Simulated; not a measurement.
# Barriers and T(E) in SiC/AlN/NbC

Is SiC/AlN/NbC a contact for electrons or for holes? The semiconductor is SiC zinc blende(111), undoped, with its far face capped by hydrogen, and the metal is NbC rock salt(111), with AlN wurtzite(0001) between them (whole bilayers). After relaxation the nearest pair at the metal is Nb–Al at 2.98 Å, at a slant. The common net has a side of 3.114 Å, which strains the semiconductor by +0.5 %, the layer between by -0.5 % and the metal by -2.1 %, against typed lattice constants near PBE's. The first steps treat the bulk crystals alone.

Method: PBE DFT, plane waves, PAW files, in the first sound run; inputs show where later runs differ.

### 1. The structure

Symmetry: R3m, No. 160, trigonal system. Conventional cell: a = 3.114 Å, b = 3.114 Å, c = 7.557 Å, α = 90.00°, β = 90.00°, γ = 120.00°. Nearest to Si lie 4 C at 1.89 to 1.90 Å. C has 4 Si at 1.89 to 1.90 Å nearest. Farther neighbours are not listed.

### 2. Layer spacing of the electrode, electrode SiC zinc blende(111)

The electrode is held to the junction's net and relaxed along the normal; its spacing is used for the ideal lead layers.

Contents of input.yaml:

```yaml
crystal:
  lattice:
    - [3.114, 0.0, 0.0]
    - [-1.557, 2.6968031074, 0.0]
    - [0.0, 0.0, 7.5574525718]
  atoms:
    - { symbol: Si, position: [0.0, 0.0, 0.0] }
    - { symbol: C, position: [0.0, 0.0, 0.25] }
    - { symbol: Si, position: [0.3333333333, 0.6666666667, 0.3333333333] }
    - { symbol: C, position: [0.3333333333, 0.6666666667, 0.5833333333] }
    - { symbol: Si, position: [0.6666666667, 0.3333333333, 0.6666666667] }
    - { symbol: C, position: [0.6666666667, 0.3333333333, 0.9166666667] }
kpoints:
  mp_grid: { grid: [12, 12, 4] }
scf:
  occupations: { method: fermi_dirac, width: 0.1 }
  max_iter: 150
hamiltonian:
  xc: pbe
relax:
  f_tol: 0.01
  max_steps: 40
  cell: { fix: [a, b, angles] }
```

The run is started by

```console
> dft run input.yaml --threads 4 --pin off --max-ram 10240MiB --backend cpu --events-out ev --progress --plain --runs-dir out
```

Numbers of over 12 decimals in the logs are rounded to 6 here.

Log:

```text
Engine: dft, aarch64-unknown-linux-gnu
Pseudopotentials: kind: paw
Pseudopotential: Si, paw, valence charge 4, recommended cutoff 420 eV (normal), Si.paw
Pseudopotential: C, paw, valence charge 4, recommended cutoff 420 eV (normal), C.paw
Functional definition: PBE
  parameter kappa = 0.804
  parameter beta = 0.066725
  exchange = pbe_x(kappa = kappa, mu = beta*pi^2/3)
  correlation = pbe_c(beta = beta)
Crystal: 6 atoms, lattice volume = 63.466 Å³
Basis set: ecut = 420 eV, 1249 PW (Γ), exchange–correlation on 48×48×108 points (8 copies of the dense FFT grid, shifted against one another)
Bands: 18, of which v1, the nominal top of the filled ones, is band 12 counted from 1 (11 counted from 0)
Symmetry: 18 space group operations
Space group: R3m (ITA 160), of the structure as read, at distance tolerance 4.0e-5 Å
k-points: 69 of 576 (time reversal used)
Non-local potential: Si, projectors of the file, l = 0: 2, l = 1: 2, l = 2: 2
Non-local potential: C, projectors of the file, l = 0: 2, l = 1: 2, l = 2: 1
PAW form: soft (Blöchl's): semilocal exchange-correlation on the pseudo side does not see the compensation charge
PAW one-centre angular grid: Si, 110 points (default); XC on 64 Gauss nodes
PAW one-centre angular grid: C, 110 points (default); XC on 64 Gauss nodes
Initial density: superposition of atomic densities (neutral atoms: chi_scale 0, normalization atom), corrected by the library's trained network
Initial wavefunctions: pseudopotential atomic-orbital guess
Functional: x = pbe(κ = 0.804, μ = 0.219515), c = pbe(β = 0.066725)
SCF iter   1: F=—  HF=-2661.472627 eV  |F-HF|=—  |Δ(HF+E_count)|=         —  Δρ=2.44e-3  dr2=4.09e-3  ethr=1.77e-3  ⟨swp⟩=5.8  Hψ=7160  notcnv=0
preconditioner: auto → none  [insulator: Δε(μ)=1.319 eV  Ē_g=11.801 eV  σ=0.100 eV  W_gap=1.00  n_scr=4 (ndim 8)  ℏωp=22.8 eV  f_vac=0.000  D(μ)=0.00/eV (n_scr^D=0)  ε∞_Penn≈4.7]
SCF iter   2: F=—  HF=-2661.472541 eV  |F-HF|=—  |Δ(HF+E_count)|=   8.67e-5  Δρ=5.57e-4  dr2=6.20e-5  ethr=1.70e-5  ⟨swp⟩=2.3  Hψ=2600  notcnv=0
SCF iter   3: F=—  HF=-2661.472697 eV  |F-HF|=—  |Δ(HF+E_count)|=   1.57e-4  Δρ=2.59e-4  dr2=1.27e-5  ethr=2.58e-7  ⟨swp⟩=2.8  Hψ=2005  notcnv=0
iter 4 did not close the SCF: its close was put off for the readings that it lacked (scf_convergence_deferred on its scf_iter line)
SCF iter   4: F=-2661.472744 eV  HF=-2661.472744 eV  |F-HF|=1.97e-7  |Δ(HF+E_count)|=   4.65e-5  Δρ=1.38e-5  dr2=5.33e-8  ethr=5.29e-8  ⟨swp⟩=2.0  Hψ=1946  notcnv=0
iter 5 did not close the SCF: its close was put off for the readings that it lacked (scf_convergence_deferred on its scf_iter line)
SCF iter   5: F=-2661.472744 eV  HF=-2661.472744 eV  |F-HF|=8.78e-10  |Δ(HF+E_count)|=   2.24e-7  Δρ=1.49e-6  dr2=8.92e-10  ethr=2.22e-10  ⟨swp⟩=2.0  Hψ=1976  notcnv=0
SCF iter   6: F=-2661.472744 eV  HF=-2661.472744 eV  |F-HF|=2.36e-11  |Δ(HF+E_count)|=   1.03e-9  Δρ=2.15e-7  dr2=1.81e-11  ethr=3.72e-12  ⟨swp⟩=1.5  Hψ=3481  notcnv=0
SCF 1 converged in 6 iterations: F = -2661.472744 eV  dr2 = 1.81e-11
  greatest PAW one-centre occupation: 0.643 electrons in one spin orbital (limit 2), on the C atom at site 5 (counted from 0), in its partial waves of l = 0
relax step   1: F+E_penalty+E_count = -2661.47274410 eV  Δ(F+E_penalty+E_count) = +0.000e0 eV  max|allowed force component| = 8.111e-2 eV/Å  Δτ_max = 0.0000 Å  P = -1.490 GPa  Ω = 63.466 Å³  fix = [a, b, alpha, beta, gamma]  reactions: a -3.092, b -3.092 GPa  (6 SCF iters, dr2 threshold 1.00e-7 eV, accepted)
Crystal: 6 atoms, lattice volume = 63.581 Å³
Initial density: handed on by an earlier stage of this run
Initial wavefunctions: those handed on with the density
iter 1 solved again at ethr=7.98e-7 eV; its pass at ethr=3.10e-3 eV (dr2=1.91e-4 eV) is discarded
SCF iter   1: F=—  HF=-2661.473428 eV  |F-HF|=—  |Δ(HF+E_count)|=         —  Δρ=5.42e-4  dr2=2.06e-4  ethr=7.98e-7  ⟨swp⟩=2.8  Hψ=6958  notcnv=0
preconditioner: auto → none  [insulator: Δε(μ)=1.346 eV  Ē_g=11.795 eV  σ=0.100 eV  W_gap=1.00  n_scr=4 (ndim 8)  ℏωp=22.8 eV  f_vac=0.000  D(μ)=0.00/eV (n_scr^D=0)  ε∞_Penn≈4.7]
SCF iter   2: F=—  HF=-2661.473380 eV  |F-HF|=—  |Δ(HF+E_count)|=   4.77e-5  Δρ=1.33e-4  dr2=8.59e-6  ethr=7.98e-7  ⟨swp⟩=2.0  Hψ=1884  notcnv=0
iter 3 did not close the SCF: its close was put off for the readings that it lacked (scf_convergence_deferred on its scf_iter line)
SCF iter   3: F=-2661.473378 eV  HF=-2661.473378 eV  |F-HF|=1.40e-9  |Δ(HF+E_count)|=   2.22e-6  Δρ=3.66e-5  dr2=4.41e-7  ethr=3.58e-8  ⟨swp⟩=2.5  Hψ=2113  notcnv=0
iter 4 did not close the SCF: its close was put off for the readings that it lacked (scf_convergence_deferred on its scf_iter line)
SCF iter   4: F=-2661.473378 eV  HF=-2661.473378 eV  |F-HF|=7.88e-9  |Δ(HF+E_count)|=   3.23e-8  Δρ=6.13e-6  dr2=9.57e-9  ethr=1.84e-9  ⟨swp⟩=2.0  Hψ=2070  notcnv=0
iter 5 did not close the SCF: its close was put off for the readings that it lacked (scf_convergence_deferred on its scf_iter line)
SCF iter   5: F=-2661.473378 eV  HF=-2661.473378 eV  |F-HF|=2.07e-10  |Δ(HF+E_count)|=   8.50e-9  Δρ=7.47e-7  dr2=1.90e-10  ethr=3.99e-11  ⟨swp⟩=2.8  Hψ=2187  notcnv=0
SCF iter   6: F=-2661.473378 eV  HF=-2661.473378 eV  |F-HF|=5.00e-12  |Δ(HF+E_count)|=  2.42e-10  Δρ=1.19e-7  dr2=3.99e-12  ethr=1.00e-12  ⟨swp⟩=1.0  Hψ=3563  notcnv=0
SCF 2 converged in 6 iterations: F = -2661.473378 eV  dr2 = 3.99e-12
  greatest PAW one-centre occupation: 0.642 electrons in one spin orbital (limit 2), on the C atom at site 5 (counted from 0), in its partial waves of l = 0
relax step   2: F+E_penalty+E_count = -2661.47337789 eV  Δ(F+E_penalty+E_count) = -6.338e-4 eV  max|allowed force component| = 6.570e-2 eV/Å  Δτ_max = 0.0001 Å  P = -1.877 GPa  Ω = 63.581 Å³  energy of the carried Pulay correction = -2.028e-4 eV  fix = [a, b, alpha, beta, gamma]  reactions: a -3.158, b -3.158 GPa  (6 SCF iters, dr2 threshold 6.00e-7 eV, accepted)
Crystal: 6 atoms, lattice volume = 63.641 Å³
iter 1 solved again at ethr=4.27e-7 eV; its pass at ethr=3.10e-3 eV (dr2=1.03e-4 eV) is discarded
SCF iter   1: F=—  HF=-2661.473674 eV  |F-HF|=—  |Δ(HF+E_count)|=         —  Δρ=4.32e-4  dr2=1.16e-4  ethr=4.27e-7  ⟨swp⟩=2.8  Hψ=6821  notcnv=0
preconditioner: auto → none  [insulator: Δε(μ)=1.343 eV  Ē_g=11.789 eV  σ=0.100 eV  W_gap=1.00  n_scr=4 (ndim 8)  ℏωp=22.8 eV  f_vac=0.000  D(μ)=0.00/eV (n_scr^D=0)  ε∞_Penn≈4.7]
SCF iter   2: F=—  HF=-2661.473655 eV  |F-HF|=—  |Δ(HF+E_count)|=   1.88e-5  Δρ=1.19e-4  dr2=6.32e-6  ethr=4.27e-7  ⟨swp⟩=2.4  Hψ=1943  notcnv=0
iter 3 did not close the SCF: its close was put off for the readings that it lacked (scf_convergence_deferred on its scf_iter line)
SCF iter   3: F=-2661.473653 eV  HF=-2661.473653 eV  |F-HF|=8.95e-9  |Δ(HF+E_count)|=   2.05e-6  Δρ=2.68e-5  dr2=2.13e-7  ethr=2.64e-8  ⟨swp⟩=2.6  Hψ=2022  notcnv=0
iter 4 did not close the SCF: its close was put off for the readings that it lacked (scf_convergence_deferred on its scf_iter line)
SCF iter   4: F=-2661.473653 eV  HF=-2661.473653 eV  |F-HF|=1.13e-9  |Δ(HF+E_count)|=   5.75e-9  Δρ=5.27e-6  dr2=8.39e-9  ethr=8.88e-10  ⟨swp⟩=2.1  Hψ=2053  notcnv=0
iter 5 did not close the SCF: its close was put off for the readings that it lacked (scf_convergence_deferred on its scf_iter line)
SCF iter   5: F=-2661.473653 eV  HF=-2661.473653 eV  |F-HF|=8.59e-11  |Δ(HF+E_count)|=   2.02e-9  Δρ=5.14e-7  dr2=8.65e-11  ethr=3.49e-11  ⟨swp⟩=2.2  Hψ=2081  notcnv=0
SCF iter   6: F=-2661.473653 eV  HF=-2661.473653 eV  |F-HF|=3.18e-12  |Δ(HF+E_count)|=  9.64e-11  Δρ=9.12e-8  dr2=2.14e-12  ethr=1.00e-12  ⟨swp⟩=1.0  Hψ=3529  notcnv=0
SCF 3 converged in 6 iterations: F = -2661.473653 eV  dr2 = 2.14e-12
relax step   3: F+E_penalty+E_count = -2661.47365343 eV  Δ(F+E_penalty+E_count) = -2.755e-4 eV  max|allowed force component| = 2.144e-2 eV/Å  Δτ_max = 0.0010 Å  P = -2.082 GPa  Ω = 63.641 Å³  energy of the carried Pulay correction = -3.082e-4 eV  fix = [a, b, alpha, beta, gamma]  reactions: a -3.133, b -3.133 GPa  (6 SCF iters, dr2 threshold 6.00e-7 eV, accepted)
[...]
relax step   4: F+E_penalty+E_count = -2661.47369797 eV  Δ(F+E_penalty+E_count) = -4.454e-5 eV  max|allowed force component| = 1.603e-3 eV/Å  Δτ_max = 0.0005 Å  P = -2.072 GPa  Ω = 63.637 Å³  energy of the carried Pulay correction = -3.017e-4 eV  fix = [a, b, alpha, beta, gamma]  reactions: a -3.098, b -3.098 GPa  (6 SCF iters, dr2 threshold 2.87e-8 eV, accepted)
Initial wavefunctions: pseudopotential atomic-orbital guess (no wavefunctions were taken with the density)
iter 1 solved again at ethr=7.72e-8 eV; its pass at ethr=3.10e-3 eV (dr2=1.85e-5 eV) is discarded
SCF iter   1: F=—  HF=-2661.473994 eV  |F-HF|=—  |Δ(HF+E_count)|=         —  Δρ=1.52e-5  dr2=2.58e-8  ethr=7.72e-8  ⟨swp⟩=3.0  Hψ=10489  notcnv=0
preconditioner: auto → none  [insulator: Δε(μ)=1.342 eV  Ē_g=11.790 eV  σ=0.100 eV  W_gap=1.00  n_scr=4 (ndim 8)  ℏωp=22.8 eV  f_vac=0.000  D(μ)=0.00/eV (n_scr^D=0)  ε∞_Penn≈4.7]
SCF iter   2: F=—  HF=-2661.474020 eV  |F-HF|=—  |Δ(HF+E_count)|=   2.63e-5  Δρ=7.38e-6  dr2=5.39e-9  ethr=1.07e-10  ⟨swp⟩=2.7  Hψ=2395  notcnv=0
SCF iter   3: F=—  HF=-2661.474020 eV  |F-HF|=—  |Δ(HF+E_count)|=   1.20e-8  Δρ=3.41e-6  dr2=9.78e-10  ethr=2.25e-11  ⟨swp⟩=2.0  Hψ=2037  notcnv=0
iter 4 did not close the SCF: its close was put off for the readings that it lacked (scf_convergence_deferred on its scf_iter line)
SCF iter   4: F=-2661.474020 eV  HF=-2661.474020 eV  |F-HF|=8.46e-11  |Δ(HF+E_count)|=   3.47e-9  Δρ=5.15e-7  dr2=2.04e-11  ethr=4.07e-12  ⟨swp⟩=2.5  Hψ=2035  notcnv=0
iter 5 did not close the SCF: its close was put off for the readings that it lacked (scf_convergence_deferred on its scf_iter line)
SCF iter   5: F=-2661.474020 eV  HF=-2661.474020 eV  |F-HF|=4.55e-13  |Δ(HF+E_count)|=  8.78e-11  Δρ=7.82e-8  dr2=1.40e-12  ethr=1.00e-12  ⟨swp⟩=1.0  Hψ=1242  notcnv=0
iter 6 did not close the SCF: its close was put off for the readings that it lacked (scf_convergence_deferred on its scf_iter line)
SCF iter   6: F=-2661.474020 eV  HF=-2661.474020 eV  |F-HF|=1.82e-12  |Δ(HF+E_count)|=  1.36e-12  Δρ=2.93e-8  dr2=2.49e-13  ethr=1.00e-12  ⟨swp⟩=1.0  Hψ=1242  notcnv=0
iter 7 did not close the SCF: its close was put off for the readings that it lacked (scf_convergence_deferred on its scf_iter line)
SCF iter   7: F=-2661.474020 eV  HF=-2661.474020 eV  |F-HF|=4.55e-13  |Δ(HF+E_count)|=  9.09e-13  Δρ=6.45e-9  dr2=1.26e-14  ethr=1.00e-12  ⟨swp⟩=1.0  Hψ=1242  notcnv=0
SCF iter   8: F=-2661.474020 eV  HF=-2661.474020 eV  |F-HF|=1.82e-12  |Δ(HF+E_count)|=  1.82e-12  Δρ=1.08e-9  dr2=3.07e-16  ethr=1.00e-12  ⟨swp⟩=1.1  Hψ=2769  notcnv=0
SCF 5 converged in 8 iterations: F = -2661.474020 eV  dr2 = 3.07e-16
relax step   5: F+E_penalty+E_count = -2661.47402017 eV  Δ(F+E_penalty+E_count) = -3.222e-4 eV  max|allowed force component| = 1.612e-3 eV/Å  Δτ_max = 0.0000 Å  P = -2.064 GPa  Ω = 63.637 Å³  fix = [a, b, alpha, beta, gamma]  reactions: a -3.093, b -3.093 GPa  stress off target by 5.15e-3 GPa on what of the cell is left free  SCF on the basis re-selected at this cell (its energy is not comparable with the rows above)  (8 SCF iters)
basis re-selected at this cell: Δ(F+E_penalty+E_count) = -3.222e-4 eV, ΔP = +0.008 GPa vs the last step (what re-selecting the basis moved, of the pressure what is left beyond the Pulay correction that the steps carried, after the strain that the cell walked since its last selection, with what the two solves' SCF thresholds leave and, on support functions, any second-order correction that the steps lacked; it is no m [...]
SCF converged after 8 iterations
Free energy (F): -2661.474020 eV
Harris-Foulkes:  -2661.474020 eV  (|F-HF|=1.82e-12)
Internal energy: -2661.473967 eV  (E = F + TS)
E sigma→0 (E₀):  -2661.473993 eV
Entropy (-TS):   -0.000053 eV (-0.009 meV/atom)
Fermi energy:    9.954075 eV
--- Per-component energies (eV) ---
  E_band       = 80.183205
  E_kinetic    = 403.164619
  E_local      = -317.768340  (includes V_loc(G=0)·N_el)
  E_nonlocal   = 154.636015
  E_hartree    = 96.906687
  E_xc         = -315.184671
  E_vxc        = -326.383681  (∫ρ·V_xc dr)
  E_paw        = -1835.924869  (= ΣΔE_a)
  E_vpaw       = -27.278816  (= ΣTr[D̂ρ^β])
  E_aug_tail   = 0.000035  (compensation charges beyond the density's cutoff)
  E_ewald      = -847.303443
  E_smearing   = -0.000053  (= −TS)
  E_closure    = 0.000000  (closes the sum)
  Σ components = -2661.474020   (vs F -2661.474020, Δ=0.00e0)
--- Forces (eV/Å), atoms counted from 1 ---
  atom   1  Si    -0.00000000     0.00000000    -0.00161184
  atom   2  C     -0.00000000    -0.00000000     0.00161188
  atom   3  Si    -0.00000000     0.00000000    -0.00161184
  atom   4  C     -0.00000000    -0.00000000     0.00161188
  atom   5  Si    -0.00000000     0.00000000    -0.00161184
  atom   6  C     -0.00000000    -0.00000000     0.00161188
  max |Σ_I F_I| component: 1.04e-7 eV/Å
--- Stress (GPa, compression-positive) ---
       -3.093320      -0.000000       0.000000
       -0.000000      -3.093320       0.000000
        0.000000       0.000000      -0.005147
  P = ⅓ Tr σ = -2.0639 GPa (-20.639 kbar)
--- Relaxed structure (4 steps of the walk, 4 accepted, 1 SCFs on fresh bases) ---
  F+E_penalty+E_count = -2661.47402017 eV   max|allowed force component| = 1.612e-3 eV/Å   (the final SCF, on the basis selected at the relaxed cell)
  cell:  # Å, volume = 63.6375 Å³
    - [3.114000, 0, 0]
    - [-1.557000, 2.696803, 0]
    - [0, 0, 7.577832]
  atoms:
    - { symbol: Si, position: [0, 0, -0.000192057] }
    - { symbol: C, position: [0, 0, 0.250192] }
    - { symbol: Si, position: [0.333333, 0.666667, 0.333141] }
    - { symbol: C, position: [0.333333, 0.666667, 0.583525] }
    - { symbol: Si, position: [0.666667, 0.333333, 0.666475] }
    - { symbol: C, position: [0.666667, 0.333333, 0.916859] }
```

The job ended after 7.8 s (4 threads of Arm Neoverse V2, shared host; peak memory 0.42 GiB; 29 s of CPU time).

Step by step:

```tsv
step	energy less that of the first step (eV)	largest force component (eV/Å)	pressure (GPa)	volume (Å³)
1	0.0000	0.0811	-1.49	63.47
2	-0.0006	0.0657	-1.88	63.58
3	-0.0009	0.0214	-2.08	63.64
4	-0.0010	0.0016	-2.07	63.64
5*	-0.0013	0.0016	-2.06	63.64
```

Relaxation steps marked * repeat the geometry before them on a plane-wave basis chosen anew for their cell, so energy and pressure can jump there.

The run keeps the 18 symmetry operations that it works with, so distortions that break them were not tested.

```tsv
conventional cell, symmetrised	before	after	change
a (Å)	3.114	3.114	+0.0 %
b (Å)	3.114	3.114	+0.0 %
c (Å)	7.557	7.578	+0.3 %
volume (Å³/atom)	10.58	10.61	+0.3 %
```

The relaxed structure:

```xyz
6
Lattice="3.1140 0.0000 0.0000 -1.5570 2.6968 0.0000 0.0000 0.0000 7.5778" Properties=species:S:1:pos:R:3 pbc="T T T"
Si    0.0000    0.0000   -0.0015
C     0.0000    0.0000    1.8959
Si    0.0000    1.7979    2.5245
C     0.0000    1.7979    4.4219
Si    1.5570    0.8989    5.0504
C     1.5570    0.8989    6.9478
```

Numbers from this step:

- free energy: -2661.4740 eV
- Fermi energy: 9.954 eV
- pressure: -2.064 GPa

The relaxation ends with a largest force component of 0.0016 eV/Å.

(Part 1 of 5 ends here.)

[Logs are printed without paths, hosts, clocks, repeated set-up lines and the standing remarks that a program may print on its own settings, such as how far it seeks lower states.]

[Hosts, paths, dates, database ids (printed as entryN), source tags and the programs' standing remarks are cut or masked in the printed files.]
